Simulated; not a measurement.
# Decaying states in the gap of Sr2Bi2IBrO4

A new crystal, Sr2Bi2IBrO4: structure, gap and complex bands. It is built by putting Br for part of the I in the SrBiIO2 structure of space group Cmcm, with the volume rescaled by atomic radii. The parent structure comes from the Materials Project.

Method: r2SCAN DFT, plane waves, PAW files, in the first sound run; inputs show where later runs differ.

The structure was built from a prototype and need not be the compound's stable phase.

**1. Starting point**

The structure is orthorhombic, space group Amm2 (No. 38). The conventional cell has a = 5.771 Å, b = 5.896 Å, c = 13.742 Å, α = 90.00°, β = 90.00°, γ = 90.00°. Nearest to Sr lie 4 O at 2.49 Å and 2 I at 3.56 Å and 2 Br at 3.70 Å and 2 Bi at 3.73 Å. Nearest to Sr lie 4 O at 2.49 Å and 2 Br at 3.56 Å and 2 I at 3.70 Å and 2 Bi at 3.73 Å. Nearest to Bi lie 4 O at 2.23 Å. Nearest to Bi lie 4 O at 2.23 Å and 2 Bi at 3.51 Å and 2 Sr at 3.73 Å and 2 I at 3.78 Å and 2 Br at 3.82 Å. Nearest to Br lie 4 Sr at 3.56 to 3.70 Å. I has 4 Sr at 3.56 to 3.70 Å and 4 Bi at 3.78 to 3.82 Å nearest. It derives from SrBiIO2. Br for part of the I in the SrBiIO2 structure of space group Cmcm. Farther neighbours and most contacts between anions are not listed.

**2. Cell and atoms at rest**

The substituted atoms don't fit the parent's cell, so cell and atoms relax together. A small smearing keeps the run stable in case the gap closes on the way.

The input, input.yaml:

```yaml
crystal:
  lattice:
    - [2.9481829167, -6.8710137213, 0.0]
    - [2.9481829167, 6.8710137213, 0.0]
    - [0.0, 0.0, 5.7707161246]
  atoms:
    - { symbol: Sr, position: [0.907078, 0.092922, 0.75] }
    - { symbol: Sr, position: [0.092922, 0.907078, 0.25] }
    - { symbol: Bi, position: [0.572907, 0.427093, 0.75] }
    - { symbol: Bi, position: [0.427093, 0.572907, 0.25] }
    - { symbol: Br, position: [0.244902, 0.755098, 0.75] }
    - { symbol: I, position: [0.755098, 0.244902, 0.25] }
    - { symbol: O, position: [0.267273, 0.267273, 0.0] }
    - { symbol: O, position: [0.267273, 0.267273, 0.5] }
    - { symbol: O, position: [0.732727, 0.732727, 0.5] }
    - { symbol: O, position: [0.732727, 0.732727, 0.0] }
kpoints:
  mp_grid: { grid: [4, 4, 4] }
scf:
  occupations: { method: gaussian, width: 0.03 }
hamiltonian:
  xc: r2scan
output:
  forces: true
  stress: true
relax:
  f_tol: 0.02
  max_steps: 60
  cell: {}
```

The run is started by

```bash
> dft run input.yaml --threads 2 --pin off --max-ram 4096MiB --backend cpu --events-out ev --progress --plain --runs-dir out
```

Numbers of over 12 decimals in the logs are rounded to 6 here.

What it wrote:

```text
Engine: dft, aarch64-unknown-linux-gnu
Pseudopotentials: kind: paw
Pseudopotential: Sr, paw, valence charge 10, recommended cutoff 500 eV (meta_gga), Sr.paw
Pseudopotential: Bi, paw, valence charge 15, recommended cutoff 500 eV (meta_gga), Bi.paw
Pseudopotential: Br, paw, valence charge 7, recommended cutoff 500 eV (meta_gga), Br.paw
Pseudopotential: I, paw, valence charge 17, recommended cutoff 500 eV (meta_gga), I.paw
Pseudopotential: O, paw, valence charge 6, recommended cutoff 500 eV (meta_gga), O.paw
Functional definition: r2SCAN
  parameter k0 = 0.174
  parameter k1 = 0.065
  parameter a1 = 4.9479
  exchange = r2scan_x(k0 = k0, k1 = k1, a1 = a1)
  correlation = r2scan_c
Crystal: 10 atoms, lattice volume = 233.795 Å³
Basis set: ecut = 500 eV, 5927 PW (Γ), exchange–correlation on 240×240×180 points (64 copies of the dense FFT grid, shifted against one another)
Bands: 59, of which v1, the nominal top of the filled ones, is band 49 counted from 1 (48 counted from 0)
Symmetry: 4 space group operations
Space group: Amm2 (ITA 38), of the structure as read, at distance tolerance 6.2e-5 Å
k-points: 21 of 64 (time reversal used)
Non-local potential: Sr, projectors of the file, l = 0: 3, l = 1: 2, l = 2: 2
Non-local potential: Bi, projectors of the file, l = 0: 2, l = 1: 2, l = 2: 2, l = 3: 2
Non-local potential: Br, projectors of the file, l = 0: 2, l = 1: 2, l = 2: 2
Non-local potential: I, projectors of the file, l = 0: 2, l = 1: 2, l = 2: 2, l = 3: 2
Non-local potential: O, projectors of the file, l = 0: 2, l = 1: 2, l = 2: 1
PAW form: soft (Blöchl's): semilocal exchange-correlation on the pseudo side does not see the compensation charge
PAW frozen core: Sr, regenerated for the run's functional (the file was generated under x = pbe(κ = 0.804, μ = 0.219515), c = pbe(β = 0.066725))
PAW frozen core: Bi, regenerated for the run's functional (the file was generated under x = pbe(κ = 0.804, μ = 0.219515), c = pbe(β = 0.066725))
PAW frozen core: Br, regenerated for the run's functional (the file was generated under x = pbe(κ = 0.804, μ = 0.219515), c = pbe(β = 0.066725))
PAW frozen core: I, regenerated for the run's functional (the file was generated under x = pbe(κ = 0.804, μ = 0.219515), c = pbe(β = 0.066725))
PAW frozen core: O, regenerated for the run's functional (the file was generated under x = pbe(κ = 0.804, μ = 0.219515), c = pbe(β = 0.066725))
PAW one-centre angular grid: Sr, 302 points (default); XC on 160 Gauss nodes
PAW one-centre angular grid: Bi, 590 points (default); XC on 160 Gauss nodes
PAW one-centre angular grid: Br, 302 points (default); XC on 160 Gauss nodes
PAW one-centre angular grid: I, 590 points (default); XC on 160 Gauss nodes
PAW one-centre angular grid: O, 302 points (default); XC on 160 Gauss nodes
Initial density: superposition of atomic densities (neutral atoms: chi_scale 0, normalization atom), corrected by the library's trained network
Initial wavefunctions: pseudopotential atomic-orbital guess
Functional: x = r2scan, c = r2scan; τ floored in thin density (d = 2e-4 eV/Å³)
SCF iter   1: F=—  HF=-44537.657758 eV  |F-HF|=—  |Δ(HF+E_count)|=         —  Δρ=6.14e-3  dr2=1.00e-1  dr2_τ=2.44e-1  ethr=1.77e-3  ⟨swp⟩=10.4  Hψ=6559  notcnv=0  defer=5
preconditioner: auto → Resta (q_TF=auto, 2.360 Å⁻¹)  ε∞=3.1  [insulator: Δε(μ)=3.649 eV  Ē_g=13.363 eV  σ=0.030 eV  W_gap=1.00  n_scr=46 (ndim 8)  ℏωp=19.4 eV  f_vac=0.015  D(μ)=0.00/eV (n_scr^D=0)  ε∞_Penn≈3.1]
SCF iter   2: F=—  HF=-44537.858706 eV  |F-HF|=—  |Δ(HF+E_count)|=   2.01e-1  Δρ=3.49e-3  dr2=1.33e-2  dr2_τ=3.47e-3  ethr=1.02e-4  ⟨swp⟩=3.3  Hψ=2557  notcnv=0  defer=104
SCF iter   3: F=—  HF=-44537.861687 eV  |F-HF|=—  |Δ(HF+E_count)|=   2.98e-3  Δρ=1.37e-3  dr2=3.31e-3  dr2_τ=2.91e-4  ethr=1.36e-5  ⟨swp⟩=2.1  Hψ=1789  notcnv=0  defer=62
automatic band count: iteration 3 solves 57 bands in place of 59: the levels show a gap, and the empty bands left out lie too high to hold charge; the band table lists the bands solved (type scf.n_extra_bands for more)
SCF iter   4: F=—  HF=-44537.861870 eV  |F-HF|=—  |Δ(HF+E_count)|=   1.83e-4  Δρ=3.09e-4  dr2=1.92e-4  dr2_τ=1.77e-5  ethr=3.38e-6  ⟨swp⟩=2.6  Hψ=1894  notcnv=0  defer=62
SCF iter   5: F=—  HF=-44537.861880 eV  |F-HF|=—  |Δ(HF+E_count)|=   1.04e-5  Δρ=8.52e-5  dr2=1.72e-5  dr2_τ=1.39e-6  ethr=1.96e-7  ⟨swp⟩=2.0  Hψ=1687  notcnv=0  defer=62
SCF iter   6: F=—  HF=-44537.861875 eV  |F-HF|=—  |Δ(HF+E_count)|=   4.78e-6  Δρ=1.82e-5  dr2=7.80e-7  dr2_τ=6.64e-8  ethr=1.76e-8  ⟨swp⟩=2.0  Hψ=1970  notcnv=0  defer=62
SCF iter   7: F=-44537.861876 eV  HF=-44537.861876 eV  |F-HF|=2.49e-8  |Δ(HF+E_count)|=   4.53e-7  Δρ=4.67e-6  dr2=5.08e-8  dr2_τ=3.00e-9  ethr=1.02e-10  ⟨swp⟩=6.0  Hψ=5619  notcnv=0
SCF 1 converged in 7 iterations: F = -44537.861876 eV  dr2 = 5.08e-8
  greatest PAW one-centre occupation: 0.999 electrons in one spin orbital (limit 2), on the I atom at site 5 (counted from 0), in its partial waves of l = 2
relax step   1: F+E_penalty+E_count = -44537.86187594 eV  Δ(F+E_penalty+E_count) = +0.000e0 eV  max|allowed force component| = 2.495e-1 eV/Å  Δτ_max = 0.0000 Å  P = -1.485 GPa  Ω = 233.795 Å³  (7 SCF iters, dr2 threshold 1.00e-7 eV, accepted)
Crystal: 10 atoms, lattice volume = 224.789 Å³
Basis set: ecut = 500 eV, 5723 PW (Γ), exchange–correlation on 240×240×180 points (64 copies of the dense FFT grid, shifted against one another)
Initial density: handed on by an earlier stage of this run
Initial wavefunctions: those handed on with the density
iter 1 solved again at ethr=5.81e-5 eV; its pass at ethr=3.10e-3 eV (dr2=5.69e-2 eV) is discarded
SCF iter   1: F=—  HF=-44537.931517 eV  |F-HF|=—  |Δ(HF+E_count)|=         —  Δρ=4.96e-3  dr2=6.25e-2  dr2_τ=5.06e-1  ethr=5.81e-5  ⟨swp⟩=2.9  Hψ=7041  notcnv=0
automatic band count: iteration 1 solves 57 bands in place of 59: the levels show a gap, and the empty bands left out lie too high to hold charge; the band table lists the bands solved (type scf.n_extra_bands for more)
preconditioner: auto → Resta (q_TF=auto, 2.376 Å⁻¹)  ε∞=2.9  [insulator: Δε(μ)=3.543 eV  Ē_g=16.591 eV  σ=0.030 eV  W_gap=1.00  n_scr=46 (ndim 8)  ℏωp=22.7 eV  f_vac=0.008  D(μ)=0.00/eV (n_scr^D=0)  ε∞_Penn≈2.9]
SCF iter   2: F=—  HF=-44537.917739 eV  |F-HF|=—  |Δ(HF+E_count)|=   1.38e-2  Δρ=2.47e-3  dr2=1.30e-2  dr2_τ=9.15e-4  ethr=5.81e-5  ⟨swp⟩=4.9  Hψ=2544  notcnv=0
SCF iter   3: F=—  HF=-44537.915923 eV  |F-HF|=—  |Δ(HF+E_count)|=   1.82e-3  Δρ=9.65e-4  dr2=1.90e-3  dr2_τ=2.00e-4  ethr=1.33e-5  ⟨swp⟩=3.0  Hψ=2004  notcnv=0
[...]
preconditioner: auto → Resta (q_TF=auto, 2.377 Å⁻¹)  ε∞=2.9  [insulator: Δε(μ)=3.511 eV  Ē_g=16.635 eV  σ=0.030 eV  W_gap=1.00  n_scr=46 (ndim 8)  ℏωp=22.7 eV  f_vac=0.010  D(μ)=0.00/eV (n_scr^D=0)  ε∞_Penn≈2.9]
SCF iter   2: F=—  HF=-44537.924710 eV  |F-HF|=—  |Δ(HF+E_count)|=   1.75e-2  Δρ=7.73e-4  dr2=9.94e-4  dr2_τ=4.93e-5  ethr=3.92e-6  ⟨swp⟩=2.8  Hψ=2434  notcnv=0
SCF iter   3: F=—  HF=-44537.924711 eV  |F-HF|=—  |Δ(HF+E_count)|=   7.61e-7  Δρ=2.95e-4  dr2=1.33e-4  dr2_τ=1.56e-5  ethr=1.01e-6  ⟨swp⟩=2.1  Hψ=1656  notcnv=0
SCF iter   4: F=—  HF=-44537.924768 eV  |F-HF|=—  |Δ(HF+E_count)|=   5.71e-5  Δρ=1.60e-4  dr2=4.94e-5  dr2_τ=6.87e-6  ethr=1.36e-7  ⟨swp⟩=2.1  Hψ=2025  notcnv=0
SCF iter   5: F=—  HF=-44537.924762 eV  |F-HF|=—  |Δ(HF+E_count)|=   6.12e-6  Δρ=4.35e-5  dr2=2.82e-6  dr2_τ=2.91e-7  ethr=5.04e-8  ⟨swp⟩=2.0  Hψ=2007  notcnv=0
SCF iter   6: F=-44537.924763 eV  HF=-44537.924763 eV  |F-HF|=4.19e-8  |Δ(HF+E_count)|=   1.12e-6  Δρ=6.41e-6  dr2=9.41e-8  dr2_τ=8.25e-9  ethr=1.02e-9  ⟨swp⟩=5.0  Hψ=5080  notcnv=0
SCF 3 converged in 6 iterations: F = -44537.924763 eV  dr2 = 9.41e-8
relax step   3: F+E_penalty+E_count = -44537.92476272 eV  Δ(F+E_penalty+E_count) = -8.643e-3 eV  max|allowed force component| = 1.544e-1 eV/Å  Δτ_max = 0.0188 Å  P = +0.270 GPa  Ω = 224.024 Å³  energy of the carried Pulay correction = +2.552e-3 eV  (6 SCF iters, dr2 threshold 1.00e-6 eV, accepted)
[...]
relax step   4: F+E_penalty+E_count = -44537.92639258 eV  Δ(F+E_penalty+E_count) = -1.630e-3 eV  max|allowed force component| = 2.182e-2 eV/Å  Δτ_max = 0.0072 Å  P = -0.009 GPa  Ω = 224.219 Å³  energy of the carried Pulay correction = +2.501e-3 eV  (5 SCF iters, dr2 threshold 1.00e-6 eV, accepted)
[...]
relax step   5: F+E_penalty+E_count = -44537.92651908 eV  Δ(F+E_penalty+E_count) = -1.265e-4 eV  max|allowed force component| = 5.525e-3 eV/Å  Δτ_max = 0.0032 Å  P = -0.003 GPa  Ω = 224.022 Å³  energy of the carried Pulay correction = +2.553e-3 eV  (6 SCF iters, dr2 threshold 2.97e-8 eV, accepted)
Basis set: ecut = 500 eV, 5679 PW (Γ), exchange–correlation on 216×216×180 points (64 copies of the dense FFT grid, shifted against one another)
Initial wavefunctions: pseudopotential atomic-orbital guess (no wavefunctions were taken with the density)
iter 1 solved again at ethr=8.58e-7 eV; its pass at ethr=3.10e-3 eV (dr2=8.40e-4 eV) is discarded
SCF iter   1: F=—  HF=-44537.924142 eV  |F-HF|=—  |Δ(HF+E_count)|=         —  Δρ=9.00e-5  dr2=1.76e-6  dr2_τ=9.14e-6  ethr=8.58e-7  ⟨swp⟩=4.0  Hψ=10538  notcnv=0
eigensolver tolerance schedule: the retry pair's looser diagonalisation over-reported the residual by 475.45 of it (diagonalisation noise at 0.15 of the residual, at the tolerance the schedule requests for it); recorded, not acted on — ethr = c·dr2/N_el stays at c = 1.0e-1
preconditioner: auto → Resta (q_TF=auto, 2.377 Å⁻¹)  ε∞=2.8  [insulator: Δε(μ)=3.516 eV  Ē_g=16.956 eV  σ=0.030 eV  W_gap=1.00  n_scr=46 (ndim 8)  ℏωp=22.7 eV  f_vac=0.010  D(μ)=0.00/eV (n_scr^D=0)  ε∞_Penn≈2.8]
SCF iter   2: F=—  HF=-44537.923941 eV  |F-HF|=—  |Δ(HF+E_count)|=   2.01e-4  Δρ=4.63e-5  dr2=4.76e-7  dr2_τ=6.43e-7  ethr=1.80e-9  ⟨swp⟩=3.0  Hψ=2414  notcnv=0
SCF iter   3: F=—  HF=-44537.923942 eV  |F-HF|=—  |Δ(HF+E_count)|=   1.49e-6  Δρ=9.25e-6  dr2=1.37e-7  dr2_τ=2.33e-8  ethr=4.86e-10  ⟨swp⟩=2.0  Hψ=2151  notcnv=0
SCF iter   4: F=—  HF=-44537.923942 eV  |F-HF|=—  |Δ(HF+E_count)|=   1.97e-8  Δρ=1.50e-6  dr2=1.54e-9  dr2_τ=1.00e-9  ethr=1.40e-10  ⟨swp⟩=2.1  Hψ=1865  notcnv=0
SCF iter   5: F=—  HF=-44537.923942 eV  |F-HF|=—  |Δ(HF+E_count)|=   2.23e-9  Δρ=4.12e-7  dr2=1.71e-10  dr2_τ=3.19e-11  ethr=1.57e-12  ⟨swp⟩=2.0  Hψ=2270  notcnv=0
SCF iter   6: F=-44537.923942 eV  HF=-44537.923942 eV  |F-HF|=1.46e-11  |Δ(HF+E_count)|=  1.53e-10  Δρ=8.54e-8  dr2=1.09e-11  dr2_τ=1.61e-12  ethr=1.00e-12  ⟨swp⟩=5.0  Hψ=4893  notcnv=0
SCF 6 converged in 6 iterations: F = -44537.923942 eV  dr2 = 1.09e-11
relax step   6: F+E_penalty+E_count = -44537.92394218 eV  Δ(F+E_penalty+E_count) = +2.577e-3 eV  max|allowed force component| = 5.288e-3 eV/Å  Δτ_max = 0.0000 Å  P = +0.000 GPa  Ω = 224.022 Å³  stress off target by 1.36e-3 GPa  SCF on the basis re-selected at this cell (its energy is not comparable with the rows above)  (6 SCF iters)
basis re-selected at this cell: Δ(F+E_penalty+E_count) = +2.577e-3 eV, ΔP = +0.003 GPa vs the last step (what re-selecting the basis moved, of the pressure what is left beyond the Pulay correction that the steps carried, after the strain that the cell walked since its last selection, with what the two solves' SCF thresholds leave and, on support functions, any second-order correction that the steps lacked; it is no measure of the basis error at this ecutwfc). The dense FFT grid was sized anew with the basis: this SCF ran on 54×54×45 points, the steps before it on 60×60×45, so part of this shift can come from that change (see relax.cell in the input reference). [rest of the remark cut]
SCF converged after 6 iterations
Free energy (F): -44537.923942 eV
Harris-Foulkes:  -44537.923942 eV  (|F-HF|=1.46e-11)
Internal energy: -44537.923942 eV  (E = F + TS)
E sigma→0 (E₀):  -44537.923942 eV
Fermi energy:    8.443299 eV
--- Per-component energies (eV) ---
  E_band       = -855.752901
  E_kinetic    = 2122.838247
  E_local      = -8845.649873  (includes V_loc(G=0)·N_el)
  E_nonlocal   = 1704.990156
  E_hartree    = 3348.103058
  E_xc         = -1277.548755
  E_vxc        = -1349.200510  (∫ρ·V_xc dr)
  E_paw        = -34560.846902  (= ΣΔE_a)
  E_vpaw       = -1266.292040  (= ΣTr[D̂ρ^β])
  E_aug_tail   = 0.003783  (compensation charges beyond the density's cutoff)
  E_vtau       = 81.351078  (kinetic-family band-sum trace: ∫τ·v_τ [+ j·A + Jᵃ·Aᵃ] dr)
  E_ewald      = -7031.059774
  E_core_change = 1.246117  (= ΣΔE_core)
  E_smearing   = -0.000000  (= −TS)
  E_closure    = 0.000000  (closes the sum)
  Σ components = -44537.923942   (vs F -44537.923942, Δ=0.00e0)
--- Forces (eV/Å), atoms counted from 1 ---
  atom   1  Sr     0.00000000    -0.00528754     0.00000000
  atom   2  Sr    -0.00000000    -0.00211106    -0.00000000
  atom   3  Bi     0.00000000    -0.00417230    -0.00000000
  atom   4  Bi    -0.00000000    -0.00328693    -0.00000000
  atom   5  Br    -0.00000000     0.00407846    -0.00000000
  atom   6  I      0.00000000    -0.00016345     0.00000000
  atom   7  O     -0.00026440     0.00273783    -0.00047608
  atom   8  O     -0.00026440     0.00273783     0.00047608
  atom   9  O      0.00026440     0.00273783     0.00047608
  atom  10  O      0.00026440     0.00273783    -0.00047608
  max |Σ_I F_I| component: 8.50e-6 eV/Å
--- Stress (GPa, compression-positive) ---
        0.000283       0.000000      -0.000000
        0.000000      -0.000669       0.000000
       -0.000000       0.000000       0.001363
  P = ⅓ Tr σ = 0.0003 GPa (0.003 kbar)
--- Relaxed structure (5 steps of the walk, 5 accepted, 1 SCFs on fresh bases) ---
  F+E_penalty+E_count = -44537.92394218 eV   max|allowed force component| = 5.288e-3 eV/Å   (the final SCF, on the basis selected at the relaxed cell)
  cell:  # Å, volume = 224.0225 Å³
    - [2.927943, -6.688235, 2.565062248268423e-18]
    - [2.927943, 6.688235, 2.5650622482684305e-18]
    - [5.0208031505908016e-18, 0, 5.719887]
  atoms:
    - { symbol: Sr, position: [0.903713, 0.096287, 0.750000] }
    - { symbol: Sr, position: [0.098012, 0.901988, 0.250000] }
    - { symbol: Bi, position: [0.575564, 0.424436, 0.750000] }
    - { symbol: Bi, position: [0.424969, 0.575031, 0.250000] }
    - { symbol: Br, position: [0.242245, 0.757755, 0.750000] }
    - { symbol: I, position: [0.754659, 0.245341, 0.250000] }
    - { symbol: O, position: [0.269256, 0.268837, -3.765460962033359e-5] }
    - { symbol: O, position: [0.269256, 0.268837, 0.500038] }
    - { symbol: O, position: [0.731163, 0.730744, 0.500038] }
    - { symbol: O, position: [0.731163, 0.730744, -3.7654609620333396e-5] }
```

Run time: 3.4 min. Hardware: 2 threads of Arm Neoverse V1, shared host; peak memory 1.2 GiB.

Relaxation path:

```tsv
step	energy less that of the first step (eV)	largest force component (eV/Å)	pressure (GPa)	volume (Å³)
1	0.0000	0.2495	-1.48	233.79
2	-0.0542	0.2754	-0.24	224.79
3	-0.0629	0.1544	0.27	224.02
4	-0.0645	0.0218	-0.01	224.22
5	-0.0646	0.0055	0.00	224.02
6*	-0.0621	0.0053	0.00	224.02
```

Relaxation steps marked * repeat the geometry before them on a plane-wave basis chosen anew for their cell, so energy and pressure can jump there.

Forces are held to the 4 operations that the run works with; a distortion that breaks them can't arise in this run.

```tsv
conventional cell, symmetrised	before	after	change
a (Å)	5.771	5.720	-0.9 %
b (Å)	5.896	5.856	-0.7 %
c (Å)	13.742	13.376	-2.7 %
volume (Å³/atom)	23.38	22.40	-4.2 %
```

The atoms that moved most (Å, as changes of fractional coordinates times the final cell):

```tsv
atom	dx	dy	dz	length
Sr2	0.000	-0.068	0.000	0.068
Sr1	0.000	0.045	0.000	0.045
Bi3	0.000	-0.036	0.000	0.036
Br5	0.000	0.036	0.000	0.036
Bi4	0.000	0.028	0.000	0.028
O7	0.010	-0.003	0.000	0.011
O8	0.010	-0.003	0.000	0.011
O10	-0.010	-0.003	0.000	0.011
```

Final coordinates:

```cif
data_structure
_symmetry_space_group_name_H-M 'P 1'
_symmetry_Int_Tables_number 1
_cell_length_a 7.3011
_cell_length_b 7.3011
_cell_length_c 5.7199
_cell_angle_alpha 90.000
_cell_angle_beta 90.000
_cell_angle_gamma 132.715
_cell_volume 224.02
loop_
_atom_site_label
_atom_site_type_symbol
_atom_site_fract_x
_atom_site_fract_y
_atom_site_fract_z
_atom_site_occupancy
Sr1 Sr 0.90371 0.09629 0.75000 1
Sr2 Sr 0.09801 0.90199 0.25000 1
Bi3 Bi 0.57556 0.42444 0.75000 1
Bi4 Bi 0.42497 0.57503 0.25000 1
Br5 Br 0.24225 0.75775 0.75000 1
I6 I 0.75466 0.24534 0.25000 1
O7 O 0.26926 0.26884 0.99996 1
O8 O 0.26926 0.26884 0.50004 1
O9 O 0.73116 0.73074 0.50004 1
O10 O 0.73116 0.73074 0.99996 1
```

Numbers from this step:

```yaml
free_energy: -44537.9239 eV
fermi_energy: 8.443 eV
pressure: 3.26e-4 GPa
```

The largest force component on a free atom ends at 0.0053 eV/Å.

(Part 1 of 3 ends here.)

[Logs are printed without paths, hosts, clocks, repeated set-up lines and the standing remarks that a program may print on its own settings, such as how far it seeks lower states.]

[Hosts, paths, dates, database ids (printed as entryN), source tags and the programs' standing remarks are cut or masked in the printed files.]

[New means built here by substitution; the compound itself may be known and measured.]
